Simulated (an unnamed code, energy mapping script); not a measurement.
# Spin model of CaGd2 from collinear orders, part 2 of 3

Aim: the exchange couplings of CaGd2 from the energies of a few collinear orders, and the ordering temperature that they give.

PBE with U = 6.9 eV on Gd f, ortho-atomic projectors; plane waves, U on orthogonalised atomic orbitals unless named otherwise, collinear spin, no spin–orbit coupling.

So far. Step 4 (Order 1: parallel, cell A of 3 atoms): The run ends ferromagnetic.

### Step 5. Compensated +− start in cell A (3 atoms)

This order reverses 4 of the 4 neighbours at 3.37 Å, 0 of the 4 neighbours at 3.52 Å and 1 of the 1 neighbours at 5.42 Å, counted for an average magnetic atom.

The input, input.yaml:

```yaml
crystal:
  lattice:
    - [0.0, -3.5171129, 0.0]
    - [3.5171129, 0.0, 0.0]
    - [-1.75855645, 1.75855645, 7.694592839]
  atoms:
    - { symbol: Gd, position: [0.676043667, 0.676043667, 0.352087334], spin: 7.0 }
    - { symbol: Gd, position: [0.323956333, 0.323956333, 0.647912666], spin: -7.0 }
    - { symbol: Ca, position: [0.0, 0.0, 0.0] }
magnetization:
  spin_polarized: true
kpoints:
  mp_grid: { grid: [10, 10, 10] }
hamiltonian:
  xc: pbe
  hubbard:
    sites:
      - { species: Gd, l: f, u_eff: 6.9 }
      - { site: 0, l: f, u_eff: 6.9, starting_ns: [{ spin: up, occupation_matrix: gd1_major }, { spin: down, occupation_matrix: gd1_minor }] }
      - { site: 1, l: f, u_eff: 6.9, starting_ns: [{ spin: up, occupation_matrix: gd2_minor }, { spin: down, occupation_matrix: gd2_major }] }
    projectors: ortho-atomic
    occupation_matrices:
      gd1_major:
        matrix:
          - [0.999, 0.0, 0.0, 0.0, 0.0, 0.0, 0.0]
          - [0.0, 0.999, 0.0, 0.0, 0.0, 0.0, 0.0]
          - [0.0, 0.0, 0.999, 0.0, 0.0, 0.0, 0.0]
          - [0.0, 0.0, 0.0, 0.999, 0.0, 0.0, 0.0]
          - [0.0, 0.0, 0.0, 0.0, 0.999, 0.0, 0.0]
          - [0.0, 0.0, 0.0, 0.0, 0.0, 0.999, 0.0]
          - [0.0, 0.0, 0.0, 0.0, 0.0, 0.0, 0.999]
      gd1_minor:
        matrix:
          - [0.001, 0.0, 0.0, 0.0, 0.0, 0.0, 0.0]
          - [0.0, 0.001, 0.0, 0.0, 0.0, 0.0, 0.0]
          - [0.0, 0.0, 0.001, 0.0, 0.0, 0.0, 0.0]
          - [0.0, 0.0, 0.0, 0.001, 0.0, 0.0, 0.0]
          - [0.0, 0.0, 0.0, 0.0, 0.001, 0.0, 0.0]
          - [0.0, 0.0, 0.0, 0.0, 0.0, 0.001, 0.0]
          - [0.0, 0.0, 0.0, 0.0, 0.0, 0.0, 0.001]
      gd2_major:
        matrix:
          - [0.999, 0.0, 0.0, 0.0, 0.0, 0.0, 0.0]
          - [0.0, 0.999, 0.0, 0.0, 0.0, 0.0, 0.0]
          - [0.0, 0.0, 0.999, 0.0, 0.0, 0.0, 0.0]
          - [0.0, 0.0, 0.0, 0.999, 0.0, 0.0, 0.0]
          - [0.0, 0.0, 0.0, 0.0, 0.999, 0.0, 0.0]
          - [0.0, 0.0, 0.0, 0.0, 0.0, 0.999, 0.0]
          - [0.0, 0.0, 0.0, 0.0, 0.0, 0.0, 0.999]
      gd2_minor:
        matrix:
          - [0.001, 0.0, 0.0, 0.0, 0.0, 0.0, 0.0]
          - [0.0, 0.001, 0.0, 0.0, 0.0, 0.0, 0.0]
          - [0.0, 0.0, 0.001, 0.0, 0.0, 0.0, 0.0]
          - [0.0, 0.0, 0.0, 0.001, 0.0, 0.0, 0.0]
          - [0.0, 0.0, 0.0, 0.0, 0.001, 0.0, 0.0]
          - [0.0, 0.0, 0.0, 0.0, 0.0, 0.001, 0.0]
          - [0.0, 0.0, 0.0, 0.0, 0.0, 0.0, 0.001]
scf:
  occupations: { method: fermi_dirac, width: 0.07 }
output:
  eigenvalues: true
  write_density: true
  write_potential: true
  elf: true
  volumetric_format: npy
```

On the command line:

```bash
$ dft run input.yaml --threads 4 --pin off --max-ram 8192MiB --backend cpu --events-out ev --progress --plain --runs-dir out
```

Numbers of over 12 decimals in the logs are rounded to 6 here.

What it wrote:

```text
[...]
Crystal: 3 atoms, lattice volume = 95.183 Å³
Basis set: ecut = 420 eV, 1857 PW (Γ)
Bands: 36, of which v1, the nominal top of the filled ones, is band 23 counted from 1 (22 counted from 0)
Symmetry: 8 space group operations
[...]
k-points: 102 of 1000 (time reversal used)
[...]
Starting moments: Σ|m| = 14 μB on 2 of 3 sites
Starting magnetic order: antiferromagnet; an inversion exchanges its spin sublattices: spin-degenerate at every k-point
[...]
SCF iter   1: F=—  HF=-20481.603724 eV  |F-HF|=—  |Δ(HF+E_count)|=         —  Δρ=4.04e-2 (↑4.04e-2 ↓4.04e-2)  dr2=4.72e0  dr2_m=8.16e-1  M=-0.000 μB ∫|m|=14.721 μB  β_m=1.00  ethr=3.10e-3  ⟨swp⟩=8.3  Hψ=39686  notcnv=0  defer=61
[...]
SCF iter  12: F=-20480.804764 eV  HF=-20480.804764 eV  |F-HF|=3.61e-8  |Δ(HF+E_count)|=   5.58e-7  Δρ=3.81e-6 (↑3.76e-6 ↓3.81e-6)  dr2=2.08e-8  dr2_m=9.90e-9  M=-0.000 μB ∫|m|=15.498 μB  ethr=1.33e-10  ⟨swp⟩=5.2  Hψ=22645  notcnv=0
SCF 1 converged in 12 iterations: F = -20480.804764 eV  dr2 = 2.08e-8
[...]
SCF converged after 12 iterations
Magnetization: -0.0000 μB (23.0000 up, 23.0000 down)
Absolute magnetization: 15.5018 μB (∫|ρ↑−ρ↓|, with the PAW one-centre terms)
[...]
Per-site moments (μB) at R_I (Å): [(7.356545, 1.390705), (-7.356546, 1.390705), (-6.991668249246422e-8, 1.45080907125)]
Free energy (F): -20480.804764 eV
[...]
Internal energy: -20480.747977 eV  (E = F + TS)
E sigma→0 (E₀):  -20480.776370 eV
Entropy (-TS):   -0.056787 eV (-18.929 meV/atom)
Fermi energy:    10.908988 eV
[...]
--- Specified on-site occupations, and those of the state reported ---
  electrons in the specified blocks: 14.0000 specified, 14.0019 found
[...]
--- Band table (eV; the first three rows and the last of 204) ---
  k-point 0 ↑: bands = [... 19 lower, 6.3401, 8.7709, 9.2698, 9.9532, 11.6445, 11.6981, 13.0516, 13.0516, ... 9 higher]
  k-point 1 ↑: bands = [... 19 lower, 6.3757, 8.6601, 9.2714, 9.9457, 11.6796, 11.8093, 13.0650, 13.0650, ... 9 higher]
  k-point 2 ↑: bands = [... 19 lower, 6.4801, 8.3887, 9.2645, 9.9265, 11.7795, 12.0940, 13.0360, 13.1026, ... 9 higher]
  k-point 101 ↓: bands = [... 19 lower, 9.1853, 9.5658, 10.2230, 10.2700, 10.7670, 11.7203, 11.9021, 13.2570, ... 9 higher]
Occupation matrices written to <dir>
```

Elapsed: 48 s, on 4 threads of Arm Neoverse N1, shared host; peak memory 0.87 GiB.

Spin moment in the sphere by atom:

```
atom  spin moment in the sphere (μB)
 Gd1                            7.36
 Gd2                           -7.36
 Ca3                            0.00
```

The run ends antiferromagnetic, 20.11 meV a magnetic atom below the parallel order of its cell (energies taken at zero occupation width, not the printed F).

Spin density in the ac plane of the conventional cell at fractional y = 0.000, with atoms of Gd and Ca within 0.2 Å of it.

Ten even steps from '_' (-10 e/Å³) to '@' (12 e/Å³), each cell a mean:
```
============================
============================
============================
============================
============================
============================
++========================++
@@%%++==================**%%
**++====================++++
============================
============================
============================
============================
============================
============================
..::--==================--..
__..--==================::__
============================
============================
============================
============================
============================
============================
============================
```
Columns run along a (3.5 Å), rows up along c (15.4 Å), edges of the conventional cell, whose origin can differ from the input's. Atoms in or near the plane, at fractional coordinates: Gd at (0.00, 0.68), Gd at (0.00, 0.32), Ca at (0.00, 0.00).

ELF in the ac plane of the conventional cell at fractional y = 0.000, with atoms of Gd and Ca within 0.2 Å of it. It is the smooth field of the valence electrons, not physical close to the nuclei.

Ten even steps from '0' (0.09) to '9' (0.84), each cell a mean:
```
99851011002799
32100244310023
33333444443333
77643211123567
55543322233455
11123566642111
88642245422478
47984111125996
88862111113788
32111244321122
33444444444433
87764211235678
77664322235677
22233444443322
54311233211234
78973111114898
68974112125897
66422356521356
22223555543222
66543222223466
77643222223567
22223444433222
65310134200145
99972001003899
```
Columns run along a (3.5 Å), rows up along c (15.4 Å), edges of the conventional cell, whose origin can differ from the input's. Atoms in or near the plane, at fractional coordinates: Gd at (0.00, 0.68), Gd at (0.00, 0.32), Ca at (0.00, 0.00).

### Step 6. Parallel start in cell B (6 atoms)

The parallel order again, as the reference for this cell.

input.yaml: that of step 5 with these lines changed.

```diff
@@ -2,9 +2,12 @@
   lattice:
-    - [0.0, -3.5171129, 0.0]
-    - [3.5171129, 0.0, 0.0]
-    - [-1.75855645, 1.75855645, 7.694592839]
+    - [-3.5171129, 3.5171129, 0.0]
+    - [3.5171129, 3.5171129, 0.0]
+    - [1.75855645, -1.75855645, -7.694592839]
   atoms:
-    - { symbol: Gd, position: [0.676043667, 0.676043667, 0.352087334], spin: 7.0 }
-    - { symbol: Gd, position: [0.323956333, 0.323956333, 0.647912666], spin: -7.0 }
+    - { symbol: Gd, position: [0.323956333, 0.0, 0.647912666], spin: 7.0 }
+    - { symbol: Gd, position: [0.823956333, 0.5, 0.647912666], spin: 7.0 }
+    - { symbol: Gd, position: [0.676043667, 0.0, 0.352087334], spin: 7.0 }
+    - { symbol: Gd, position: [0.176043667, 0.5, 0.352087334], spin: 7.0 }
     - { symbol: Ca, position: [0.0, 0.0, 0.0] }
+    - { symbol: Ca, position: [0.5, 0.5, 0.0] }
 magnetization:
@@ -12,3 +15,3 @@
 kpoints:
-  mp_grid: { grid: [10, 10, 10] }
+  mp_grid: { grid: [7, 7, 7] }
 hamiltonian:
@@ -19,3 +22,5 @@
       - { site: 0, l: f, u_eff: 6.9, starting_ns: [{ spin: up, occupation_matrix: gd1_major }, { spin: down, occupation_matrix: gd1_minor }] }
-      - { site: 1, l: f, u_eff: 6.9, starting_ns: [{ spin: up, occupation_matrix: gd2_minor }, { spin: down, occupation_matrix: gd2_major }] }
+      - { site: 1, l: f, u_eff: 6.9, starting_ns: [{ spin: up, occupation_matrix: gd1_major }, { spin: down, occupation_matrix: gd1_minor }] }
+      - { site: 2, l: f, u_eff: 6.9, starting_ns: [{ spin: up, occupation_matrix: gd2_major }, { spin: down, occupation_matrix: gd2_minor }] }
+      - { site: 3, l: f, u_eff: 6.9, starting_ns: [{ spin: up, occupation_matrix: gd2_major }, { spin: down, occupation_matrix: gd2_minor }] }
     projectors: ortho-atomic
@@ -62,5 +67 @@
   eigenvalues: true
-  write_density: true
-  write_potential: true
-  elf: true
-  volumetric_format: npy
```

What it wrote:

```text
[...]
Crystal: 6 atoms, lattice volume = 190.366 Å³
Basis set: ecut = 420 eV, 3741 PW (Γ)
Bands: 72, of which v1, the nominal top of the filled ones, is band 46 counted from 1 (45 counted from 0)
Symmetry: 16 space group operations
[...]
k-points: 64 of 343
[...]
Starting moments: Σ|m| = 28 μB on 4 of 6 sites
[...]
k-point 0 ↑: bands = [... 42 lower, 2.3917, 2.3918, 2.3933, 2.3940, 2.3940, 2.4038, 2.4038, 2.4265, ... 22 higher]
  k-point 1 ↑: bands = [... 42 lower, 2.3917, 2.3918, 2.3933, 2.3939, 2.3940, 2.4038, 2.4038, 2.4264, ... 22 higher]
  k-point 2 ↑: bands = [... 42 lower, 2.3918, 2.3918, 2.3933, 2.3939, 2.3939, 2.4038, 2.4038, 2.4262, ... 22 higher]
  k-point 63 ↓: bands = [... 42 lower, 13.3994, 13.4007, 13.5058, 13.5551, 14.1875, 14.2015, 14.3863, 14.4188, ... 22 higher]
Occupation matrices written to <dir>
[key lines of the parts left out:]
SCF converged after 13 iterations
Magnetization: 29.9497 μB (60.9748 up, 31.0252 down)
Free energy (F): -40961.527039 eV
Fermi energy:    11.019836 eV
```

Wall time 78 s (4 threads); peak memory 1.7 GiB.

The run ends ferromagnetic. For each magnetic atom its energy differs from the parallel run of the first cell by 0.54 meV, an error that one common reference would have brought in.

### Step 7. Compensated +−−+ start in cell B (6 atoms)

This order reverses 2 of the 4 neighbours at 3.37 Å, 4 of the 4 neighbours at 3.52 Å and 1 of the 1 neighbours at 5.42 Å, counted for an average magnetic atom.

input.yaml: that of step 6 with these lines changed.

```diff
@@ -7,4 +7,4 @@
     - { symbol: Gd, position: [0.323956333, 0.0, 0.647912666], spin: 7.0 }
-    - { symbol: Gd, position: [0.823956333, 0.5, 0.647912666], spin: 7.0 }
-    - { symbol: Gd, position: [0.676043667, 0.0, 0.352087334], spin: 7.0 }
+    - { symbol: Gd, position: [0.823956333, 0.5, 0.647912666], spin: -7.0 }
+    - { symbol: Gd, position: [0.676043667, 0.0, 0.352087334], spin: -7.0 }
     - { symbol: Gd, position: [0.176043667, 0.5, 0.352087334], spin: 7.0 }
@@ -22,4 +22,4 @@
       - { site: 0, l: f, u_eff: 6.9, starting_ns: [{ spin: up, occupation_matrix: gd1_major }, { spin: down, occupation_matrix: gd1_minor }] }
-      - { site: 1, l: f, u_eff: 6.9, starting_ns: [{ spin: up, occupation_matrix: gd1_major }, { spin: down, occupation_matrix: gd1_minor }] }
-      - { site: 2, l: f, u_eff: 6.9, starting_ns: [{ spin: up, occupation_matrix: gd2_major }, { spin: down, occupation_matrix: gd2_minor }] }
+      - { site: 1, l: f, u_eff: 6.9, starting_ns: [{ spin: up, occupation_matrix: gd1_minor }, { spin: down, occupation_matrix: gd1_major }] }
+      - { site: 2, l: f, u_eff: 6.9, starting_ns: [{ spin: up, occupation_matrix: gd2_minor }, { spin: down, occupation_matrix: gd2_major }] }
       - { site: 3, l: f, u_eff: 6.9, starting_ns: [{ spin: up, occupation_matrix: gd2_major }, { spin: down, occupation_matrix: gd2_minor }] }
```

What it wrote:

```text
[...]
Crystal: 6 atoms, lattice volume = 190.366 Å³
Basis set: ecut = 420 eV, 3741 PW (Γ)
Bands: 72, of which v1, the nominal top of the filled ones, is band 46 counted from 1 (45 counted from 0)
Symmetry: 8 space group operations
[...]
k-points: 64 of 343
[...]
Starting moments: Σ|m| = 28 μB on 4 of 6 sites
[...]
k-point 1 ↑: bands = [... 42 lower, 9.4969, 10.0587, 10.2354, 10.2993, 10.7023, 11.5384, 11.5584, 11.9088, ... 22 higher]
  k-point 2 ↑: bands = [... 42 lower, 9.4616, 10.0163, 10.2281, 10.3039, 10.7360, 11.6512, 11.7348, 11.7973, ... 22 higher]
  k-point 63 ↓: bands = [... 42 lower, 9.6193, 9.8356, 10.9976, 11.1933, 11.5075, 11.6307, 11.8633, 12.0580, ... 22 higher]
Occupation matrices written to <dir>
[key lines of the parts left out:]
SCF converged after 12 iterations
Magnetization: 0.0000 μB (46.0000 up, 46.0000 down)
Free energy (F): -40961.546617 eV
Fermi energy:    10.926772 eV
```

Elapsed: 39 s, on 4 threads; peak memory 1.6 GiB; 2.6 min of CPU time.

The run ends antiferromagnetic, 5.19 meV a magnetic atom below the parallel order of its cell (energies taken at zero occupation width, not the printed F).

### Step 8. Order 5: compensated +−+−, cell B of 6 atoms

This order reverses 2 of the 4 neighbours at 3.37 Å, 4 of the 4 neighbours at 3.52 Å and 0 of the 1 neighbours at 5.42 Å, counted for an average magnetic atom.

input.yaml: that of step 7 with these lines changed.

```diff
@@ -8,4 +8,4 @@
     - { symbol: Gd, position: [0.823956333, 0.5, 0.647912666], spin: -7.0 }
-    - { symbol: Gd, position: [0.676043667, 0.0, 0.352087334], spin: -7.0 }
-    - { symbol: Gd, position: [0.176043667, 0.5, 0.352087334], spin: 7.0 }
+    - { symbol: Gd, position: [0.676043667, 0.0, 0.352087334], spin: 7.0 }
+    - { symbol: Gd, position: [0.176043667, 0.5, 0.352087334], spin: -7.0 }
     - { symbol: Ca, position: [0.0, 0.0, 0.0] }
@@ -23,4 +23,4 @@
       - { site: 1, l: f, u_eff: 6.9, starting_ns: [{ spin: up, occupation_matrix: gd1_minor }, { spin: down, occupation_matrix: gd1_major }] }
-      - { site: 2, l: f, u_eff: 6.9, starting_ns: [{ spin: up, occupation_matrix: gd2_minor }, { spin: down, occupation_matrix: gd2_major }] }
-      - { site: 3, l: f, u_eff: 6.9, starting_ns: [{ spin: up, occupation_matrix: gd2_major }, { spin: down, occupation_matrix: gd2_minor }] }
+      - { site: 2, l: f, u_eff: 6.9, starting_ns: [{ spin: up, occupation_matrix: gd2_major }, { spin: down, occupation_matrix: gd2_minor }] }
+      - { site: 3, l: f, u_eff: 6.9, starting_ns: [{ spin: up, occupation_matrix: gd2_minor }, { spin: down, occupation_matrix: gd2_major }] }
     projectors: ortho-atomic
```

What it wrote:

```text
[...]
Crystal: 6 atoms, lattice volume = 190.366 Å³
Basis set: ecut = 420 eV, 3741 PW (Γ)
Bands: 72, of which v1, the nominal top of the filled ones, is band 46 counted from 1 (45 counted from 0)
Symmetry: 8 space group operations
[...]
k-points: 64 of 343
[...]
Starting moments: Σ|m| = 28 μB on 4 of 6 sites
[...]
k-point 1 ↑: bands = [... 42 lower, 9.5047, 10.0624, 10.2003, 10.3439, 10.7311, 11.5380, 11.5419, 11.8687, ... 22 higher]
  k-point 2 ↑: bands = [... 42 lower, 9.4429, 10.0197, 10.2664, 10.2677, 10.7564, 11.6665, 11.7352, 11.7809, ... 22 higher]
  k-point 63 ↓: bands = [... 42 lower, 9.6228, 9.8414, 10.9698, 11.2671, 11.4131, 11.6774, 11.8477, 12.0302, ... 22 higher]
Occupation matrices written to <dir>
[key lines of the parts left out:]
SCF converged after 12 iterations
Magnetization: 0.0000 μB (46.0000 up, 46.0000 down)
Free energy (F): -40961.541179 eV
Fermi energy:    10.929499 eV
```

Wall time 41 s (4 threads); peak memory 1.6 GiB; 2.7 min of CPU time.

The run ends antiferromagnetic, 4.63 meV a magnetic atom below the parallel order of its cell (energies taken at zero occupation width, not the printed F).

[end of part 2 of 3]

[Logs and program files are shortened in this print: banners, set-up blocks, solver, clock and traceback lines can be left out without a mark of their own.]

[Logs are printed without paths, hosts, clocks, repeated set-up lines and the standing remarks that a program may print on its own settings, such as how far it seeks lower states.]

[Hosts, paths, dates, database ids (printed as entryN), source tags and the programs' standing remarks are cut or masked in the printed files.]

[Where a cell is said to come from a database of computed structures, the database is the Materials Project.]
